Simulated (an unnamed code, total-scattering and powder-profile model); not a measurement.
## The PDF of MoS

Space group Fm-3m (no. 225), a = 4.9561 Å.

| site | atom | x | y | z |
| --- | --- | --- | --- | --- |
| 4b | Mo | 1/2 | 0 | 0 |
| 4a | S | 0 | 0 | 0 |

The structure is made up (other elements in a known structure type) and was relaxed with DFT (PBE) in that symmetry; it need not be stable.

Simulated PDF in the usual small-box form: Gaussian pair peaks weighted by bi bj/⟨b⟩² (atomic numbers for X-rays), the baseline −4πρ₀r, resolution damping and a Fourier cut at Qmax. Settings: X-ray weights (bi = Z), Uiso Mo 0.0061, S 0.0094 Å², Qmax 25 Å⁻¹, Qdamp 0.045 Å⁻¹, Qbroad 0.02 Å⁻¹, δ₂ 1 Å², r up to 20.0 Å.

Predict G(r) up to 20 Å.

| maximum (Å) | G (Å⁻²) | heaviest pairs near it |
| --- | --- | --- |
| 2.47 | 4.7 | Mo–S 2.478 Å, 6 per Mo on average |
| 3.50 | 11.9 | Mo–Mo 3.505 Å, 12 per Mo on average |
| 4.29 | 1.3 | Mo–S 4.292 Å, 8 per Mo on average |

Weights bi bj/⟨b⟩² an atom pair: Mo–Mo 2.10, Mo–S 0.80, S–S 0.30.

Maxima of clear prominence from the shortest distance on, r in Å (G in Å⁻²): 2.47 (4.7), 3.50 (11.9), 4.29 (1.3), 4.96 (1.1), 5.54 (6.4), 6.07 (11.3), 7.01 (1.4), 7.43 (4.0), 7.84 (6.1), 8.21 (0.7), 9.27 (12.9), 10.50 (6.0), 11.35 (2.1), 12.64 (12.7), 13.50 (6.0), 14.45 (4.8), 15.26 (6.1), 15.94 (5.8), 16.72 (2.6), 17.52 (7.7), 18.17 (8.0), 18.59 (-0.8), 19.48 (5.7).

r in Å, G in Å⁻²: 1.00 -0.8, 1.20 -0.9, 1.40 -1.1, 1.60 -1.3, 1.80 -1.5, 2.00 -1.7, 2.20 -1.4, 2.40 3.4, 2.60 1.7, 2.80 -2.2, 3.00 -2.5, 3.20 -2.2, 3.40 6.7, 3.60 7.2, 3.80 -2.7, 4.00 -3.0, 4.20 0.2, 4.40 -0.3, 4.60 -3.5, 4.80 -2.0, 5.00 0.7, 5.20 -3.5, 5.40 1.3, 5.60 5.2, 5.80 -2.5, 6.00 8.6, 6.20 3.4, 6.40 -4.8, 6.60 -5.2, 6.80 -4.1, 7.00 1.4, 7.20 -2.3, 7.40 3.6, 7.60 -0.5, 7.80 5.6, 8.00 -0.4, 8.20 0.7, 8.40 -3.0, 8.60 -2.8, 8.80 -2.6, 9.00 -0.2, 9.20 10.0, 9.40 3.5, 9.60 -6.7, 9.80 -5.9, 10.00 -3.4, 10.20 3.4, 10.40 3.9, 10.60 3.3, 10.80 -1.9, 11.00 -0.2, 11.20 1.0, 11.40 1.8, 11.60 0.4, 11.80 -6.0, 12.00 -5.0, 12.20 -0.8, 12.40 -0.5, 12.60 12.0, 12.80 2.8, 13.00 -5.2, 13.20 -2.8, 13.40 5.0, 13.60 3.8, 13.80 -7.1, 14.00 -5.4, 14.20 -1.0, 14.40 4.3, 14.60 1.5, 14.80 -0.2, 15.00 -2.5, 15.20 4.5, 15.40 -0.8, 15.60 -4.3, 15.80 3.5, 16.00 5.4, 16.20 -2.0, 16.40 -2.5, 16.60 1.2, 16.80 1.4, 17.00 -7.4, 17.20 -5.7, 17.40 3.5, 17.60 5.6, 17.80 -1.5, 18.00 1.6, 18.20 7.8, 18.40 -2.5, 18.60 -0.8, 18.80 -2.4, 19.00 -2.3, 19.20 -4.3, 19.40 3.6, 19.60 0.6, 19.80 -5.9, 20.00 3.9

Partial contributions at the maxima (each with its share of the baseline):

| r (Å) | Mo-Mo | Mo-S | S-S |
| --- | --- | --- | --- |
| 2.45 | -1.0 | 5.7 | -0.2 |
| 3.50 | 11.7 | -1.1 | 1.3 |
| 4.30 | -1.8 | 3.4 | -0.3 |
| 4.95 | 2.4 | -1.6 | 0.2 |
| 5.55 | -2.3 | 9.0 | -0.3 |
| 6.05 | 11.7 | -1.9 | 1.3 |
| 7.00 | 3.2 | -2.2 | 0.3 |
| 7.45 | -3.0 | 7.3 | -0.4 |
| 7.85 | 7.5 | -2.3 | 0.8 |
| 8.20 | -3.2 | 4.3 | -0.4 |
| 9.25 | 13.7 | -2.5 | 1.5 |
| 10.50 | 7.2 | -1.9 | 0.7 |

Run time: 2.4 s on 4 threads of Arm Neoverse V1, shared host (unnamed code, cell relaxation, PBE, MoS, 2 atoms, k-mesh 8×8×8, cutoff 420 eV).

[A formula made up here can match a known compound.]
